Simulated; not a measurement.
## Lattice dynamics of Y2SOF2 (built on the sites of a database entry of YSF)

Aim: the phonons of Y2SOF2 (built on the sites of a database entry of YSF) at a cell relaxed beforehand at this level. After the zone centre comes a 2×2×1 q mesh on a 8×8×4 k mesh.

Method: DFT PBEsol, scalar-relativistic, plane waves, PAW.

The structure was built from a prototype and need not be the compound's stable phase.

## Step 1: Set-up

The structure is tetragonal, space group P4mm (No. 99). The conventional cell has a = 3.465 Å, b = 3.465 Å, c = 7.101 Å, α = 90.00°, β = 90.00°, γ = 90.00°. Nearest to Y lie 4 F at 2.27 Å and 4 S at 2.70 Å. Nearest to Y lie 4 F at 2.46 Å and 4 O at 2.48 Å and 1 S at 2.74 Å. Nearest to O lie 4 Y at 2.48 Å. Nearest to S lie 5 Y at 2.70 to 2.74 Å. Nearest to F lie 4 Y at 2.27 to 2.46 Å. Farther neighbours and most contacts between anions are not listed.

## Step 2: Linear response at the zone centre

The cell comes from relaxations at this level that are not shown. The zone centre comes first: it holds the modes that light can see, as far as symmetry allows. The response to a homogeneous field gives the Born charges and the dielectric tensor.

The input, input.yaml:

```yaml
crystal:
  lattice:
    - [3.4651963628, 0.0, 0.0]
    - [0.0, 3.4651963628, 0.0]
    - [0.0, 0.0, 7.1008233715]
  atoms:
    - { symbol: "Y", position: [0.0, 0.5, 0.2022743338] }
    - { symbol: "Y", position: [0.5, 0.0, 0.7487887792] }
    - { symbol: O, position: [0.0, 0.5, 0.6950974598] }
    - { symbol: S, position: [0.5, 0.0, 0.3631213668] }
    - { symbol: F, position: [0.0, 0.0, -0.0046409698] }
    - { symbol: F, position: [0.5, 0.5, -0.0046409698] }
kpoints:
  mp_grid: { grid: [8, 8, 4] }
hamiltonian:
  xc: pbesol
scf:
  occupations: { method: fixed }
output:
  eigenvalues: true
phonons:
  method: dfpt
  dielectric: true
  rigid_motions: translations
```

Started as:

```console
$ dft run input.yaml --threads 8 --pin off --max-ram 14336MiB --backend cpu --events-out ev --progress --plain --runs-dir out
```

Numbers of over 12 decimals in the logs are rounded to 6 here.

Output:

```text
Engine: dft, aarch64-unknown-linux-gnu
Pseudopotentials: kind: paw
Pseudopotential: Y, paw, valence charge 11, recommended cutoff 420 eV (normal), Y.paw
Pseudopotential: O, paw, valence charge 6, recommended cutoff 420 eV (normal), O.paw
Pseudopotential: S, paw, valence charge 6, recommended cutoff 420 eV (normal), S.paw
Pseudopotential: F, paw, valence charge 7, recommended cutoff 420 eV (normal), F.paw
Functional definition: PBEsol
  exchange = pbesol_x
  correlation = pbesol_c
Crystal: 6 atoms, lattice volume = 85.264 Å³
Basis set: ecut = 420 eV, 1643 PW (Γ), exchange–correlation on 48×48×96 points (8 copies of the dense FFT grid, shifted against one another)
Bands: 30, of which v1, the nominal top of the filled ones, is band 24 counted from 1 (23 counted from 0)
Symmetry: 8 space group operations
k-points: 132 of 256 (irreducible under 1 space group operation, time reversal used)
Non-local potential: Y, projectors of the file, l = 0: 3, l = 1: 2, l = 2: 2, l = 3: 1
Non-local potential: O, projectors of the file, l = 0: 2, l = 1: 2, l = 2: 1
Non-local potential: S, projectors of the file, l = 0: 2, l = 1: 2, l = 2: 2
Non-local potential: F, projectors of the file, l = 0: 2, l = 1: 2, l = 2: 1
PAW form: soft (Blöchl's): semilocal exchange-correlation on the pseudo side does not see the compensation charge
PAW frozen core: Y, regenerated for the run's functional, and the local potential with it (the file was generated under x = pbe(κ = 0.804, μ = 0.219515), c = pbe(β = 0.066725))
PAW frozen core: O, regenerated for the run's functional, and the local potential with it (the file was generated under x = pbe(κ = 0.804, μ = 0.219515), c = pbe(β = 0.066725))
PAW frozen core: S, regenerated for the run's functional, and the local potential with it (the file was generated under x = pbe(κ = 0.804, μ = 0.219515), c = pbe(β = 0.066725))
PAW frozen core: F, regenerated for the run's functional, and the local potential with it (the file was generated under x = pbe(κ = 0.804, μ = 0.219515), c = pbe(β = 0.066725))
PAW one-centre angular grid: Y, 590 points (default); XC on 64 Gauss nodes
PAW one-centre angular grid: O, 110 points (default); XC on 64 Gauss nodes
PAW one-centre angular grid: S, 110 points (default); XC on 64 Gauss nodes
PAW one-centre angular grid: F, 110 points (default); XC on 64 Gauss nodes
Initial density: superposition of atomic densities (neutral atoms: chi_scale 0, normalization atom), corrected by the library's trained network
Initial wavefunctions: pseudopotential atomic-orbital guess
Functional: x = pbesol(κ = 0.804, μ = 0.123457), c = pbesol(β = 0.046)
SCF iter   1: F=—  HF=-10648.352830 eV  |F-HF|=—  |Δ(HF+E_count)|=         —  Δρ=1.57e-2  dr2=1.69e-1  ethr=1.77e-3  ⟨swp⟩=5.0  Hψ=15404  notcnv=0  defer=494
preconditioner: auto → none  [insulator: Δε(μ)=1.627 eV  Ē_g=15.981 eV  n_scr=16 (ndim 8)  ℏωp=26.7 eV  f_vac=0.000  ε∞_Penn≈3.8]
SCF iter   2: F=—  HF=-10648.344364 eV  |F-HF|=—  |Δ(HF+E_count)|=   8.47e-3  Δρ=1.31e-2  dr2=1.37e-1  ethr=3.52e-4  ⟨swp⟩=2.1  Hψ=8116  notcnv=0  defer=522
SCF iter   3: F=—  HF=-10648.314147 eV  |F-HF|=—  |Δ(HF+E_count)|=   3.02e-2  Δρ=2.13e-3  dr2=3.03e-3  ethr=2.86e-4  ⟨swp⟩=2.0  Hψ=5886  notcnv=0  defer=519
SCF iter   4: F=—  HF=-10648.314031 eV  |F-HF|=—  |Δ(HF+E_count)|=   1.16e-4  Δρ=9.17e-4  dr2=3.79e-4  ethr=6.31e-6  ⟨swp⟩=2.0  Hψ=6877  notcnv=0  defer=528
SCF iter   5: F=—  HF=-10648.314253 eV  |F-HF|=—  |Δ(HF+E_count)|=   2.23e-4  Δρ=3.42e-4  dr2=8.41e-5  ethr=7.89e-7  ⟨swp⟩=2.8  Hψ=6810  notcnv=0  defer=528
SCF iter   6: F=—  HF=-10648.314266 eV  |F-HF|=—  |Δ(HF+E_count)|=   1.29e-5  Δρ=1.11e-4  dr2=5.62e-6  ethr=1.75e-7  ⟨swp⟩=2.0  Hψ=5345  notcnv=0  defer=195
SCF iter   7: F=—  HF=-10648.314269 eV  |F-HF|=—  |Δ(HF+E_count)|=   2.68e-6  Δρ=3.17e-5  dr2=1.35e-6  ethr=1.17e-8  ⟨swp⟩=2.0  Hψ=6532  notcnv=0  defer=194
SCF iter   8: F=—  HF=-10648.314267 eV  |F-HF|=—  |Δ(HF+E_count)|=   1.60e-6  Δρ=1.06e-5  dr2=3.64e-8  ethr=2.81e-9  ⟨swp⟩=2.0  Hψ=5264  notcnv=0  defer=194
SCF iter   9: F=—  HF=-10648.314267 eV  |F-HF|=—  |Δ(HF+E_count)|=   2.33e-8  Δρ=3.16e-6  dr2=4.37e-9  ethr=7.58e-11  ⟨swp⟩=2.2  Hψ=5890  notcnv=0  defer=194
SCF iter  10: F=-10648.314267 eV  HF=-10648.314267 eV  |F-HF|=3.46e-11  |Δ(HF+E_count)|=   1.82e-9  Δρ=3.47e-7  dr2=3.93e-11  ethr=1.00e-12  ⟨swp⟩=11.4  Hψ=25611  notcnv=0
SCF 1 converged in 10 iterations: F = -10648.314267 eV  dr2 = 3.93e-11
  greatest PAW one-centre occupation: 0.993 electrons in one spin orbital (limit 2), on the Y atom at site 0 (counted from 0), in its partial waves of l = 0
DFPT response loops at Γ: preconditioner auto → Resta (q_TF=auto, 2.479 Å⁻¹)  ε∞=5.7 (no band partly filled); β = 1.00, the filter's whole step (`scf.mixing.beta` (0.50) is not read by the response loops at its default; to damp them type it under 1.00, their step now; it binds the ground state too); Broyden in place of MSR1
── the response to a field inside a basis, on 10×10×6 k-points: an SCF that follows is theirs, and a resumed run solves both again ──
Bands: 25, of which v1, the nominal top of the filled ones, is band 24 counted from 1 (23 counted from 0)
k-points: 45 of 600 (time reversal used)
Initial density: handed on by an earlier stage of this run
Initial wavefunctions: pseudopotential atomic-orbital guess (no wavefunctions were taken with the density)
Eigensolver: Dense (45 Hₖ)
SCF iter   1: F=—  HF=-10648.300618 eV  |F-HF|=—  |Δ(HF+E_count)|=         —  Δρ=4.80e-4  dr2=4.00e-5  ethr=1.00e-1
preconditioner: auto → none  [insulator: Δε(μ)=2.066 eV  Ē_g=14.698 eV  n_scr=16 (ndim 8)  ℏωp=26.7 eV  f_vac=0.000  ε∞_Penn≈4.3]
SCF iter   2: F=—  HF=-10648.300615 eV  |F-HF|=—  |Δ(HF+E_count)|=   2.66e-6  Δρ=1.99e-4  dr2=2.15e-5  ethr=8.34e-8
SCF iter   3: F=—  HF=-10648.300615 eV  |F-HF|=—  |Δ(HF+E_count)|=   4.49e-7  Δρ=1.44e-4  dr2=8.40e-6  ethr=4.47e-8
SCF iter   4: F=—  HF=-10648.300614 eV  |F-HF|=—  |Δ(HF+E_count)|=   8.56e-7  Δρ=5.04e-5  dr2=1.72e-6  ethr=1.75e-8
SCF iter   5: F=-10648.300614 eV  HF=-10648.300614 eV  |F-HF|=1.18e-8  |Δ(HF+E_count)|=   2.76e-7  Δρ=9.10e-6  dr2=4.24e-8  ethr=3.59e-9
SCF 1 converged in 5 iterations: F = -10648.300614 eV  dr2 = 4.24e-8
DFPT response loops at Γ: preconditioner auto → Resta (q_TF=auto, 2.479 Å⁻¹)  ε∞=5.4 (no band partly filled); β = 1.00, the filter's whole step (`scf.mixing.beta` (0.50) is not read by the response loops at its default; to damp them type it under 1.00, their step now; it binds the ground state too); Broyden in place of MSR1
SCF converged after 10 iterations
Free energy (F): -10648.314267 eV
Harris-Foulkes:  -10648.314267 eV  (|F-HF|=3.46e-11)
Internal energy: -10648.314267 eV  (E = F + TS)
E sigma→0 (E₀):  -10648.314267 eV
Fermi energy:    9.481549 eV
--- Per-component energies (eV) ---
  E_band       = -191.150697
  E_kinetic    = 1307.846377
  E_local      = -2894.514873  (includes V_loc(G=0)·N_el)
  E_nonlocal   = 326.216432
  E_hartree    = 1068.418648
  E_xc         = -674.633787
  E_vxc        = -786.667619  (∫ρ·V_xc dr)
  E_paw        = -6670.262121  (= ΣΔE_a)
  E_vpaw       = -280.874792  (= ΣTr[D̂ρ^β])
  E_aug_tail   = 0.006426  (compensation charges beyond the density's cutoff)
  E_ewald      = -3111.871037
  E_core_change = 0.479668  (= ΣΔE_core)
  E_smearing   = -0.000000  (= −TS)
  E_closure    = 0.000000  (closes the sum)
  Σ components = -10648.314267   (vs F -10648.314267, Δ=0.00e0)
--- Band table (eV; the first three rows and the last of 132) ---
  k-point 0: bands = [... 20 lower, 8.5995, 9.3202, 9.3202, 9.4815, 11.3253, 12.9058, 13.5081, 14.6822, ... 2 higher]
  k-point 1: bands = [... 20 lower, 8.6417, 9.2771, 9.2771, 9.2933, 11.4523, 12.7193, 13.5857, 14.6908, ... 2 higher]
  k-point 2: bands = [... 20 lower, 8.6905, 9.1083, 9.2277, 9.2277, 11.6268, 12.4880, 13.6571, 14.6998, ... 2 higher]
  k-point 131: bands = [... 20 lower, 7.8686, 8.3196, 8.3196, 9.0653, 14.4308, 14.4308, 14.6755, 15.2378, ... 2 higher]
--- Phonons (Γ-DFPT): 11 representative perturbations + reference, on 132 of 256 k-points (Σ response iterations 34) ---
  k mesh reduced under 1 symmetry operation, with k and −k counted as one. Each operation leaves every solved perturbation unchanged. A smaller set is not considered because the run solves the response to a homogeneous field
  ASR residual: 3.469e-4 → 0.000e0 eV/Å²; symmetrization residual: 7.135e-6 eV/Å²
  ASR residual per site (eV/Å²): 2.48e-4 1.04e-4 1.34e-4 1.49e-4 3.47e-4 3.47e-4
  Γ frequencies (cm⁻¹): -124.43 -124.43 0.00 0.00 0.00 124.39 124.39 204.30 223.04 223.04 254.97 271.68 283.80 283.80 339.38 434.55 434.55 438.99
  ε∞ (high-frequency dielectric tensor):
        5.420978     0.000000     0.000000
        0.000000     5.420978     0.000000
        0.000000     0.000000     4.348818
  softest optical mode at Γ: -124.43 cm⁻¹; the repairs (sum rule, projections) moved no ω² at Γ by more than (2.67 cm⁻¹)²
  Born effective charges Z* (e; rows j = field, columns β = displacement):
    site 0:
         3.88373    0.00000    0.00000
         0.00000    3.88373    0.00000
        -0.00000    0.00000    3.35882
    site 1:
         4.09584    0.00000    0.00000
         0.00000    4.09584    0.00000
         0.00000    0.00000    4.01534
    site 2:
        -3.17321    0.00000   -0.00000
         0.00000   -3.17321    0.00000
        -0.00000    0.00000   -1.68705
    site 3:
        -2.27777    0.00000    0.00000
         0.00000   -2.27777    0.00000
         0.00000    0.00000   -1.44518
    site 4:
        -1.07006    0.00000   -0.00000
         0.00000   -1.45853    0.00000
        -0.00000    0.00000   -2.12097
    site 5:
        -1.45853    0.00000   -0.00000
         0.00000   -1.07006    0.00000
         0.00000    0.00000   -2.12097
  Z* charge neutrality: 5.324e-3 e pre-enforcement
  solved inside a basis spanned on kpoints, on 10×10×6 k-points, its susceptibility summed on 14×14×6: ε∞ is read to err by 1.5e-2, Z* by 2.2e-2 e (field_mesh: kpoints solves on kpoints); Z* is corrected for what the basis lacks
  optical modes at Γ without the LO–TO term, one row a degenerate level:
      ω (cm⁻¹)  modes    IR ((D/Å)²/amu)
       -124.43      2            37.1247
        124.39      2             5.8279
        204.30      1             0.0640
        223.04      2             2.7933
        254.97      1            21.6087
        271.68      1             0.0000
        283.80      2            14.4812
        339.38      1             0.3526
        434.55      2             0.7624
        438.99      1             1.6187
  optical modes at Γ + LO–TO along q̂ = [1.0000, 0.0000, 0.0000]:
      ω (cm⁻¹)  modes    IR ((D/Å)²/amu)
       -124.43      1            18.5623
         92.36      1             0.4949
        124.39      1             2.9139
        191.74      1             1.8557
        204.30      1             0.0640
        223.04      1             1.3966
        238.36      1             1.0192
        254.97      1            21.6087
        271.68      1             0.0000
[...]
optical modes at Γ + LO–TO along q̂ = [0.0000, 1.0000, 0.0000]:
      ω (cm⁻¹)  modes    IR ((D/Å)²/amu)
[...]
438.99      1             1.6187
        444.75      1             8.0588
  optical modes at Γ + LO–TO along q̂ = [0.0000, 0.0000, 1.0000]:
      ω (cm⁻¹)  modes    IR ((D/Å)²/amu)
       -124.43      2            37.1247
        124.39      2             5.8279
        204.44      1             0.0015
        223.04      2             2.7933
        271.68      1             0.0000
        283.80      2            14.4812
        337.30      1             0.1623
        403.76      1             7.1210
        434.55      2             0.7624
        481.72      1            16.3592
```

Elapsed: 64 s, on 8 threads of Arm Neoverse V2, shared host; peak memory 1.7 GiB; 7.6 min of CPU time.

The column dr2 measures how far the density is from self-consistency, as an energy; F and HF (Harris–Foulkes) agree once it is small.

This step gave:

| Property | Result |
| --- | --- |
| gap on the k-mesh | 1.844 eV |
| volume per atom | 14.21 Å³ |
| sum-rule residual before enforcement | 3.47e-4 eV/Å² |
| miss of the charge sum rule | 0.005324 e |
| estimated error of the dielectric tensor | 0.01538 |
| estimated error of the Born charges | 0.02150 e |
| point group | 4mm |
| highest optical mode at the zone centre (no LO-TO term) | 439.0 cm⁻¹ |
| lowest optical zone-centre mode | -124.4 cm⁻¹ |
| mean high-frequency dielectric constant | 5.064 |
| largest Born charge (third of the trace) | 4.069 e |
| top of the zone-centre spectrum with the field | 481.7 cm⁻¹ |

Without the LO-TO term. Patterns of degenerate modes are one choice out of their space. The modes at Γ (shares of kinetic energy by element, %) (negative means imaginary):

```
mode  frequency (cm⁻¹)  symmetry  Y %  O %  S %  F %
   1            -124.4         E   43   53    2    2
   2            -124.4         E   43   53    2    2
   3               0.0  acoustic   67    6   12   14
   4               0.0  acoustic   67    6   12   14
   5               0.0  acoustic   67    6   12   14
   6             124.4         E   54   38    7    1
   7             124.4         E   54   38    7    1
   8             204.3        A1   82   16    1    1
   9             223.0         E    5    1   14   80
  10             223.0         E    5    1   14   80
  11             255.0        A1   33   27   17   23
  12             271.7        B1    0    0    0  100
  13             283.8         E   29    1   65    5
  14             283.8         E   29    1   65    5
  15             339.4        A1    6   17   68    9
  16             434.6         E    1    1    0   98
  17             434.6         E    1    1    0   98
  18             439.0        A1   11   34    2   53
```

Displacements in mode 1 (-124.4 cm⁻¹), the largest set to 1:
```
Y1   0.09  0.00  0.00
Y2  -0.37  0.01  0.00
O3   1.00 -0.02  0.00
S4   0.14  0.00  0.00
F5   0.04  0.00  0.00
F6   0.15  0.00  0.00
```

Displacements in mode 14 (283.8 cm⁻¹), the largest set to 1:
```
Y1  -0.40 -0.03  0.00
Y2  -0.02  0.00  0.00
O3  -0.14 -0.01  0.00
S4   1.00  0.07  0.00
F5   0.35  0.00  0.00
F6   0.06  0.02  0.00
```

Optical modes at the zone centre, without and with the macroscopic field of the longitudinal modes; each column is sorted by frequency, so a row need not hold one and the same mode. Modes with and without the field, by row:

```
rank among optical modes  no field (cm⁻¹)  q along (1, 0, 0) (cm⁻¹)  q along (0, 0, 1) (cm⁻¹)
                       1           -124.4                    -124.4                    -124.4
                       2           -124.4                      92.4                    -124.4
                       3            124.4                     124.4                     124.4
                       4            124.4                     191.7                     124.4
                       5            204.3                     204.3                     204.4
                       6              223                       223                       223
                       7              223                     238.4                       223
                       8              255                       255                     271.7
                       9            271.7                     271.7                     283.8
                      10            283.8                     283.8                     283.8
                      11            283.8                     339.4                     337.3
                      12            339.4                     399.9                     403.8
                      13            434.6                     434.6                     434.6
                      14            434.6                       439                     434.6
                      15              439                     444.8                     481.7
```

Born charge (rows field, columns displacement) (e), principal values of the symmetric part by kind of site:

```
atom  atoms with these values    low  middle   high   mean
  Y1                        1   3.36    3.88   3.88   3.71
  Y2                        1   4.02    4.10   4.10   4.07
  O3                        1  -3.17   -3.17  -1.69  -2.68
  S4                        1  -2.28   -2.28  -1.45  -2.00
  F5                        2  -2.12   -1.46  -1.07  -1.55
```

In full for Y2:

```
4.10 0.00 0.00
0.00 4.10 0.00
0.00 0.00 4.02
```

High-frequency dielectric tensor:

```
5.42 0.00 0.00
0.00 5.42 0.00
0.00 0.00 4.35
```

Transverse modes; imaginary modes are left out. Lines of the infrared spectrum (strongest = 100):

```
position (cm⁻¹)  label  relative intensity
            124      E                  27
            204     A1                 0.3
            223      E                  13
            255     A1                 100
            272     B1                 0.0
            284      E                  67
            339     A1                 1.6
            435      E                 3.5
            439     A1                 7.5
```

Before it was imposed, the acoustic sum rule was missed by 3.5e-4 eV/Å² and the charge sum rule by 0.0053 e. Small misses are needed for a sound result but don't prove that mesh and cutoff are converged. The lowest optical mode is imaginary, 124.4i cm⁻¹, so the energy falls along it.

(Continued in part 2 of 2.)

[Logs are printed without paths, hosts, clocks, repeated set-up lines and the standing remarks that a program may print on its own settings, such as how far it seeks lower states.]

[Hosts, paths, dates, database ids (printed as entryN), source tags and the programs' standing remarks are cut or masked in the printed files.]
